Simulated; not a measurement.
**Relaxing random wurtzite alloy of AlN and GaN (72 atoms)**

Aim: bring random wurtzite alloy of AlN and GaN (72 atoms) to a nearby minimum of the energy and see what moves.

Main program and level: unnamed code; Kohn-Sham DFT, PBE, PAW (set soft_2), plane waves.

## 1. Starting point

The cell holds 72 atoms: 27 Al, 36 N and 9 Ga. Cell: a = 9.394 Å, b = 9.394 Å, c = 10.066 Å, α = 90.0°, β = 90.0°, γ = 120.0°. It derives from AlN (wurtzite) and GaN, repeated 3×3×2. Wurtzite AlN, 3 x 3 x 2 conventional cells, 9 of 36 Al sites given to Ga at random (x = 0.250), lattice by Vegard's rule (a = 3.131 Å, c = 5.033 Å); not relaxed, displaced by a Gaussian of 0.02 Å.

As a file:

```xyz
72
Lattice="9.3939 0.0000 0.0000 -4.6970 8.1354 0.0000 0.0000 0.0000 10.0656" Properties=species:S:1:pos:R:3 pbc="T T T"
Al    0.0067    0.0172    0.0108
N    -0.0149    1.8314    0.6042
Al   -0.0002    1.8074    2.4973
N     9.3558    0.0129    3.1050
Ga    0.0060    0.0132    5.0238
N    -0.0258    1.8261    5.6372
Al   -0.0129    1.8221    7.5211
N     0.0060    0.0386    8.1398
Al    7.8076    2.7367    0.0045
N    -1.6100    4.4928    0.6023
Al   -1.5839    4.5121    2.5012
N     7.8112    2.7218    3.1243
Ga   -1.5700    2.7480    4.9968
N    -1.5699    4.5133    5.6446
Al   -1.5901    4.4915    7.5484
N     7.8161    2.7252    8.1423
Al    6.2354    5.4097   10.0386
N    -3.1278    7.2208    0.5830
Al   -3.1504    7.2349    2.5551
N     6.2421    5.4065    3.1100
Al    6.2188    5.4010    5.0590
N    -3.1269    7.2297    5.6554
Al   -3.1050    7.2414    7.5398
N    -3.1323    5.4535    8.1203
Al    3.1630    0.0086    0.0056
N     3.1544    1.8120    0.5943
Al    3.1296    1.8475    2.4979
N    -1.5853    8.1257    3.1352
Al   -1.5534    8.1195    5.0537
N     3.1487    1.7843    5.6139
Al    3.1403    1.8061    7.5394
N     3.1163    0.0002    8.1703
Al    1.6013    2.7057   10.0595
N     1.5648    4.5418    0.6143
Al    1.5764    4.4932    2.5070
N     1.5594    2.7404    3.1467
Ga    1.5846    2.7304    5.0547
N     1.5849    4.5739    5.6296
Al    1.6055    4.5525    7.5683
N     1.5763    2.7312    8.1187
Al   -0.0345    5.4215   10.0540
N    -0.0010    7.2309    0.6502
Al   -0.0135    7.2091    2.5171
N    -0.0142    5.4224    3.1115
Al   -0.0045    5.4146    5.0355
N    -0.0304    7.2260    5.6487
Ga    0.0065    7.2539    7.5371
N     0.0200    5.4484    8.1417
Ga    6.2817    0.0281    0.0182
N     6.2763    1.8319    0.5681
Ga    6.2766    1.8095    2.4995
N     1.5900    8.1201    3.1355
Al    6.2560    0.0311    5.0595
N     6.2219    1.8374    5.6595
Al    6.3145    1.7943    7.5849
N     6.2635    0.0287    8.1515
Al    4.6895    2.7093   10.0478
N     4.6871    4.5209    0.6240
Al    4.6792    4.5027    2.5076
N     4.7101    2.7058    3.1037
Al    4.6849    2.7061    5.0005
N     4.7008    4.5412    5.6416
Al    4.6791    4.5141    7.5377
N     4.6874    2.6972    8.1644
Ga    3.1214    5.4221    0.0161
N     3.1342    7.2908    0.5980
Ga    3.1290    7.2115    2.5105
N     3.1502    5.4152    3.1145
Al    3.1594    5.3764    5.0619
N     3.1567    7.2249    5.5951
Ga    3.1221    7.2377    7.5364
N     3.1127    5.4155    8.1500
```

What the set-up can't give: The host structure and its lattice constant were typed by rule, without a check against the phase diagram. Sampling is at Γ alone, for a cell whose shortest periodic width is 8 Å.

## 2. Single point at the start

A single point comes first, to see the forces before anything moves.

The input, input.yaml:

```yaml
crystal:
  lattice:
    - [9.3939, 0.0, 0.0]
    - [-4.69695, 8.13536, 0.0]
    - [0.0, 0.0, 10.0656]
  atoms:
    - { symbol: Al, position: [0.00177, 0.00212, 0.00107] }
    - { symbol: "N", position: [0.11097, 0.22512, 0.06003] }
    - { symbol: Al, position: [0.11106, 0.22216, 0.2481] }
    - { symbol: "N", position: [0.99674, 0.00159, 0.30848] }
    [... 62 atom lines left out ...]
    - { symbol: Ga, position: [0.77631, 0.88644, 0.24941] }
    - { symbol: "N", position: [0.66816, 0.66564, 0.30942] }
    - { symbol: Al, position: [0.66676, 0.66087, 0.50289] }
    - { symbol: "N", position: [0.78008, 0.88808, 0.55586] }
    - { symbol: Ga, position: [0.77718, 0.88966, 0.74873] }
    - { symbol: "N", position: [0.66419, 0.66568, 0.80969] }
kpoints:
  mp_grid: { grid: [1, 1, 1] }
hamiltonian:
  xc: pbe
scf:
  occupations: { method: fixed }
output:
  forces: true
```

On the command line:

```bash
dft run input.yaml --threads 4 --pin off --max-ram 8192MiB --backend cpu --events-out ev --progress --plain --runs-dir out
```

Numbers of over 12 decimals in the logs are rounded to 6 here.

The program printed:

```text
Engine: dft, aarch64-unknown-linux-gnu
Pseudopotentials: kind: paw
Pseudopotential: Al, paw, valence charge 3, recommended cutoff 420 eV (normal), Al.paw
Pseudopotential: N, paw, valence charge 5, recommended cutoff 420 eV (normal), N.paw
Pseudopotential: Ga, paw, valence charge 13, recommended cutoff 420 eV (normal), Ga.paw
[... 5 lines on functional and potentials left out ...]
Crystal: 72 atoms, lattice volume = 769.241 Å³
Basis set: ecut = 420 eV, 14937 PW (Γ), exchange–correlation on 128×128×144 points (8 copies of the dense FFT grid, shifted against one another)
Bands: 261, of which v1, the nominal top of the filled ones, is band 189 counted from 1 (188 counted from 0)
Symmetry: 1 space group operations
Space group: P1 (ITA 1), of the structure as read, at distance tolerance 9.2e-5 Å
k-points: 1
[... 7 lines on functional and potentials left out ...]
Initial density: superposition of atomic densities (neutral atoms: chi_scale 0, normalization atom), corrected by the library's trained network
Initial wavefunctions: pseudopotential atomic-orbital guess
Functional: x = pbe(κ = 0.804, μ = 0.219515), c = pbe(β = 0.066725)
SCF iter   1: F=—  HF=-62460.397203 eV  |F-HF|=—  |Δ(HF+E_count)|=         —  Δρ=4.29e-3  dr2=1.54e-1  ethr=1.77e-3  ⟨swp⟩=5.0  Hψ=877  notcnv=0  defer=68
preconditioner: auto → Resta (q_TF=auto, 2.424 Å⁻¹)  ε∞=4.1  [insulator: Δε(μ)=3.512 eV  Ē_g=14.750 eV  n_scr=198 (ndim 8)  ℏωp=26.0 eV  f_vac=0.000  ε∞_Penn≈4.1]
SCF iter   2: F=—  HF=-62460.362251 eV  |F-HF|=—  |Δ(HF+E_count)|=   3.50e-2  Δρ=1.73e-3  dr2=1.67e-2  ethr=4.07e-5  ⟨swp⟩=3.0  Hψ=373  notcnv=0  defer=70
SCF iter   3: F=—  HF=-62460.362617 eV  |F-HF|=—  |Δ(HF+E_count)|=   3.66e-4  Δρ=8.06e-4  dr2=4.31e-3  ethr=4.41e-6  ⟨swp⟩=2.0  Hψ=301  notcnv=0  defer=53
automatic band count: iteration 3 solves 244 bands in place of 261: the levels show a gap, and the empty bands left out lie too high to hold charge; the band table lists the bands solved (type scf.n_extra_bands for more)
SCF iter   4: F=—  HF=-62460.363260 eV  |F-HF|=—  |Δ(HF+E_count)|=   6.43e-4  Δρ=1.95e-4  dr2=2.50e-4  ethr=1.14e-6  ⟨swp⟩=2.0  Hψ=350  notcnv=0  defer=53
SCF iter   5: F=—  HF=-62460.363201 eV  |F-HF|=—  |Δ(HF+E_count)|=   5.84e-5  Δρ=8.16e-5  dr2=3.73e-5  ethr=6.61e-8  ⟨swp⟩=2.0  Hψ=382  notcnv=0  defer=51
SCF iter   6: F=—  HF=-62460.361020 eV  |F-HF|=—  |Δ(HF+E_count)|=   2.18e-3  Δρ=2.48e-5  dr2=4.29e-6  ethr=9.86e-9  ⟨swp⟩=2.0  Hψ=433  notcnv=0  defer=52
SCF iter   7: F=—  HF=-62460.361021 eV  |F-HF|=—  |Δ(HF+E_count)|=   1.18e-6  Δρ=8.79e-6  dr2=5.25e-7  ethr=1.13e-9  ⟨swp⟩=2.0  Hψ=382  notcnv=0  defer=52
SCF iter   8: F=-62460.361021 eV  HF=-62460.361021 eV  |F-HF|=6.98e-9  |Δ(HF+E_count)|=   1.83e-7  Δρ=2.01e-6  dr2=3.22e-8  ethr=2.65e-11  ⟨swp⟩=4.0  Hψ=734  notcnv=0
SCF 1 converged in 8 iterations: F = -62460.361021 eV  dr2 = 3.22e-8
  greatest PAW one-centre occupation: 0.996 electrons in one spin orbital (limit 2), on the Ga atom at site 12 (counted from 0), in its partial waves of l = 2
SCF converged after 8 iterations
Free energy (F): -62460.361021 eV
Harris-Foulkes:  -62460.361021 eV  (|F-HF|=6.98e-9)
Internal energy: -62460.361021 eV  (E = F + TS)
E sigma→0 (E₀):  -62460.361021 eV
Fermi energy:    7.954440 eV
--- Per-component energies (eV) ---
  E_band       = 279.628282
  E_kinetic    = 6548.139185
  E_local      = -30639.105870  (includes V_loc(G=0)·N_el)
  E_nonlocal   = 5763.311264
  E_hartree    = 13650.022546
  E_xc         = -3911.113575
  E_vxc        = -4125.864746  (∫ρ·V_xc dr)
  E_paw        = -35154.514870  (= ΣΔE_a)
  E_vpaw       = -4566.897161  (= ΣTr[D̂ρ^β])
  E_aug_tail   = 0.002633  (compensation charges beyond the density's cutoff)
  E_ewald      = -18717.102334
  E_smearing   = -0.000000  (= −TS)
  E_closure    = -0.000000  (closes the sum)
  Σ components = -62460.361021   (vs F -62460.361021, Δ=0.00e0)
--- Forces (eV/Å), atoms counted from 1 ---
  atom   1  Al     0.24105755     0.01589362    -0.34184888
  atom   2  N      0.46290029     0.10744236    -0.23809518
  atom   3  Al    -0.15174423     0.21604085     0.45489621
  atom   4  N      1.52278132     0.58244294    -0.61219265
  atom   5  Ga     0.08867483    -0.00238333     0.04120376
  atom   6  N      0.45026771     0.13304517     0.64425103
  atom   7  Al     0.27726917     0.09712414     0.50274331
  atom   8  N      0.64131500    -0.00564037     0.42974750
  atom   9  Al     0.54439773    -0.41139135    -0.28383807
  atom  10  N      0.38721946     0.63665589    -0.32975053
  atom  11  Al    -0.01821807     0.35362517     0.39976456
  atom  12  N      1.23823647     0.38542850    -1.37465716
  atom  13  Ga    -0.41986741    -0.65688587     0.66730723
  atom  14  N     -0.10096770     1.32420785     0.24645936
[...]
atom  71  Ga     0.53983703     0.10605355    -0.16577207
  atom  72  N      0.82266659    -0.39743600    -0.44433110
  max |Σ_I F_I| component: 3.27e-4 eV/Å
```

Wall time 4.7 s (4 threads of Arm Neoverse V1, shared host); peak memory 0.89 GiB.

Reading the cycles: dr2 is the Hartree energy of the density residual (eV), the measure of convergence; HF is the Harris–Foulkes estimate of the energy, which meets the free energy F at convergence.

The run gave:

| Property | Result |
| --- | --- |
| free energy | -62460.3610 eV |
| free energy per atom | -867.5050 eV/atom |
| SCF cycles | 8 |
| r.m.s. force component | 0.5413 eV/Å |
| longest force | 1.89 eV/Å |
| Fermi energy | 7.954 eV |

The r.m.s. force component of 0.54 eV/Å sets the starting point.

Length of the force by element:

```csv
element,coordination,atoms,mean length of the force (eV/Å),spread,least,most
Al,all,27,0.747,0.341,0.167,1.60
Ga,all,9,0.544,0.278,0.0978,1.03
N,all,36,0.975,0.455,0.300,1.89
```

## 3. Relaxation

The atoms are relaxed in the fixed cell, aiming at the force tolerance of the input.

Edit input.yaml of step 2 so:

```diff
@@ -15 +15,4 @@
   forces: true
+relax:
+  f_tol: 0.05
+  max_steps: 120
```

The program printed:

```text
[...]
Crystal: 72 atoms, lattice volume = 769.241 Å³
Basis set: ecut = 420 eV, 14937 PW (Γ), exchange–correlation on 128×128×144 points (8 copies of the dense FFT grid, shifted against one another)
Bands: 261, of which v1, the nominal top of the filled ones, is band 189 counted from 1 (188 counted from 0)
Symmetry: 1 space group operations
[...]
k-points: 1
[...]
SCF iter   1: F=—  HF=-62460.397203 eV  |F-HF|=—  |Δ(HF+E_count)|=         —  Δρ=4.29e-3  dr2=1.54e-1  ethr=1.77e-3  ⟨swp⟩=5.0  Hψ=877  notcnv=0  defer=68
[...]
SCF iter   6: F=-62460.361019 eV  HF=-62460.361020 eV  |F-HF|=4.84e-7  |Δ(HF+E_count)|=   1.77e-5  Δρ=2.37e-5  dr2=4.03e-6  ethr=9.90e-9  ⟨swp⟩=2.0  Hψ=781  notcnv=0
SCF 1 converged in 6 iterations: F = -62460.361019 eV  dr2 = 4.03e-6
[...]
relax step   1: F+E_penalty+E_count = -62460.36101928 eV  Δ(F+E_penalty+E_count) = +0.000e0 eV  max|allowed force component| = 1.577e0 eV/Å  Δτ_max = 0.0000 Å  (6 SCF iters, dr2 threshold 6.25e-5 eV, accepted)
[...]
relax step   2: F+E_penalty+E_count = -62461.41166958 eV  Δ(F+E_penalty+E_count) = -1.051e0 eV  max|allowed force component| = 7.612e-1 eV/Å  Δτ_max = 0.0573 Å  (6 SCF iters, dr2 threshold 1.00e-4 eV, accepted)
[...]
relax step   3: F+E_penalty+E_count = -62461.75910934 eV  Δ(F+E_penalty+E_count) = -3.474e-1 eV  max|allowed force component| = 4.202e-2 eV/Å  Δτ_max = 0.0443 Å  (6 SCF iters, dr2 threshold 3.62e-5 eV, accepted)
[...]
relax step   4: F+E_penalty+E_count = -62461.75911016 eV  Δ(F+E_penalty+E_count) = -8.175e-7 eV  max|allowed force component| = 4.191e-2 eV/Å  Δτ_max = 0.0000 Å  (4 SCF iters, accepted)
SCF converged after 4 iterations
Free energy (F): -62461.759110 eV
[...]
Internal energy: -62461.759110 eV  (E = F + TS)
E sigma→0 (E₀):  -62461.759110 eV
Fermi energy:    7.904503 eV
[...]
--- Forces (eV/Å), atoms counted from 1 ---
  atom   1  Al     0.02728913     0.01772525     0.02025508
  atom   2  N     -0.01212062    -0.01941834    -0.00353159
  atom   3  Al     0.00678078     0.01534101    -0.01416538
  atom   4  N     -0.00230506    -0.00923605     0.01120613
  atom   5  Ga     0.00397325     0.02875636     0.00038520
  atom   6  N      0.00127308    -0.02485964     0.00104434
  atom   7  Al     0.00169534     0.01912675     0.04191204
  atom   8  N     -0.01426709    -0.01467137    -0.00699981
  atom   9  Al     0.00489737     0.00204644    -0.02046176
  atom  10  N     -0.00680988     0.00332214     0.00270199
  atom  11  Al     0.01792678     0.00039456    -0.00293161
  atom  12  N      0.01162293     0.01122691    -0.01376630
  atom  13  Ga     0.01751270    -0.00606676     0.02461825
  atom  14  N     -0.00739244     0.00947478    -0.01119810
[...]
atom  71  Ga     0.00543820     0.00897142     0.00586082
  atom  72  N      0.00759029     0.01479350     0.00139408
  max |Σ_I F_I| component: 1.24e-4 eV/Å
--- Relaxed structure (4 steps of the walk, 4 accepted, 0 SCFs on fresh bases) ---
  F+E_penalty+E_count = -62461.75911016 eV   max|allowed force component| = 4.191e-2 eV/Å
  atoms:
    - { symbol: Al, position: [0.00279274, 0.00119752, 0.000100954] }
    - { symbol: N, position: [0.111429, 0.223263, 0.056884] }
    - { symbol: Al, position: [0.112874, 0.223885, 0.246340] }
    - { symbol: N, position: [1.006976, 0.00431524, 0.304577] }
[...]
- { symbol: N, position: [0.663915, 0.661049, 0.804671] }
```

It took 15 s on 4 threads; peak memory 0.88 GiB.

The steps of the relaxation:

```csv
step,energy less that of the first step (eV),largest force component (eV/Å)
1,0.0000,1.5772
2,-1.0507,0.7612
3,-1.3981,0.0420
4,-1.3981,0.0419
```

The atoms that moved most (Å):

```csv
atom,dx,dy,dz,length
N4,0.083,0.022,-0.039,0.095
N36,0.002,-0.029,-0.088,0.093
N46,0.021,0.005,-0.083,0.086
N60,-0.060,0.030,0.047,0.082
Al55,-0.058,0.041,-0.033,0.078
N12,0.058,0.018,-0.049,0.078
N48,-0.021,-0.062,0.037,0.075
Al7,0.016,0.000,0.070,0.072
```

The relaxation changed the energy by -19.4 meV/atom, and atoms moved by 0.049 Å r.m.s., 0.095 Å at most.

## 4. Distances and neighbours after relaxation

Bonds before and after, by the cutoffs listed below:

```csv
pair,bonds before,bonds after,mean before (Å),mean after (Å),spread before (Å),spread after (Å)
N-Al,108,108,1.907,1.895,0.027,0.009
N-Ga,36,36,1.913,1.947,0.022,0.008
```

Density 4.02 g/cm³, 10.68 Å³ an atom.

g(r), total and by pair (bins of 0.2 Å):

```csv
r (Å),total,N-N,N-Al,N-Ga,Al-Al,Al-Ga,Ga-Ga
1.80,2.56,0.00,6.80,0.00,0.00,0.00,0.00
2.00,2.15,0.00,2.72,9.05,0.00,0.00,0.00
2.20,0.00,0.00,0.00,0.00,0.00,0.00,0.00
2.40,0.00,0.00,0.00,0.00,0.00,0.00,0.00
2.60,0.00,0.00,0.00,0.00,0.00,0.00,0.00
2.80,0.00,0.00,0.00,0.00,0.00,0.00,0.00
3.00,2.19,4.72,0.50,0.10,4.26,2.00,1.60
3.20,3.51,5.82,0.38,0.77,6.45,8.10,9.95
3.40,0.00,0.00,0.00,0.00,0.00,0.00,0.00
3.60,2.32,0.00,4.68,4.51,0.00,0.00,0.00
3.80,0.52,0.00,0.99,1.16,0.00,0.00,0.00
4.00,0.00,0.00,0.00,0.00,0.00,0.00,0.00
4.20,0.01,0.03,0.00,0.00,0.00,0.00,0.00
4.40,2.62,2.60,2.62,2.60,2.51,2.99,1.55
4.60,0.00,0.00,0.00,0.00,0.00,0.00,0.00
4.80,1.66,0.00,3.31,3.30,0.00,0.00,0.00
5.00,0.31,0.60,0.00,0.00,0.63,0.70,0.59
5.20,0.02,0.07,0.00,0.00,0.03,0.00,0.00
5.40,2.60,5.18,0.00,0.00,5.04,5.76,3.64
5.60,0.14,0.05,0.20,0.41,0.00,0.00,0.00
5.80,1.40,0.74,2.32,2.19,0.27,0.33,0.00
6.00,1.46,2.16,0.53,0.46,2.65,2.54,3.00
6.20,1.19,1.01,1.23,1.21,1.28,1.35,1.17
6.40,0.33,0.29,0.41,0.81,0.00,0.00,0.00
6.60,1.74,0.00,3.63,3.08,0.00,0.00,0.00
6.80,0.12,0.00,0.19,0.37,0.00,0.00,0.00
7.00,1.65,2.09,1.21,1.20,1.99,2.38,1.25
7.20,0.22,0.03,0.41,0.49,0.00,0.00,0.00
```

Bonds by pair of elements; cutoffs follow the first minimum of g(r), held within bounds set by covalent radii, and pairs that aren't listed don't count as bonded:

```csv
pair A-B,cutoff (Å),bonds,mean length (Å),spread (Å),shortest (Å),B about A,A about B
N-Al,2.33,108,1.90,0.009,1.88,3,4
N-Ga,2.38,36,1.95,0.008,1.94,1,4
```

How many atoms have how many bonded neighbours:

```csv
element,mean,4
Al,4,27
Ga,4,9
N,4,36
```

Bond angles (no mean is given where the spread exceeds 20°):

```csv
angle,count,mean (°),spread (°)
N-Al-N,162,110,1.7
Al-N-Al,123,110,1.6
Al-N-Ga,78,109,1.5
N-Ga-N,54,110,1.5
Ga-N-Ga,15,107,1.5
```

Rings of the network by King's shortest-path rule, up to 12 atoms, one path for each pair of neighbours; H, halogens, alkali and alkaline-earth atoms are left out, and the last column divides by all other atoms, bonded or not:

```csv
ring size (atoms),rings,per network atom
6,141,1.96
```

By these cutoffs all Al atoms have 4, all Ga atoms have 4 and all N atoms have 4 bonded neighbours. The N-Al-N angle averages 110° with a spread of 1.7°. All rings counted have 6 atoms.

(Continued in part 2 of 2.)

[Logs are printed without paths, hosts, clocks, repeated set-up lines and the standing remarks that a program may print on its own settings, such as how far it seeks lower states.]

[Hosts, paths, dates, database ids (printed as entryN), source tags and the programs' standing remarks are cut or masked in the printed files.]
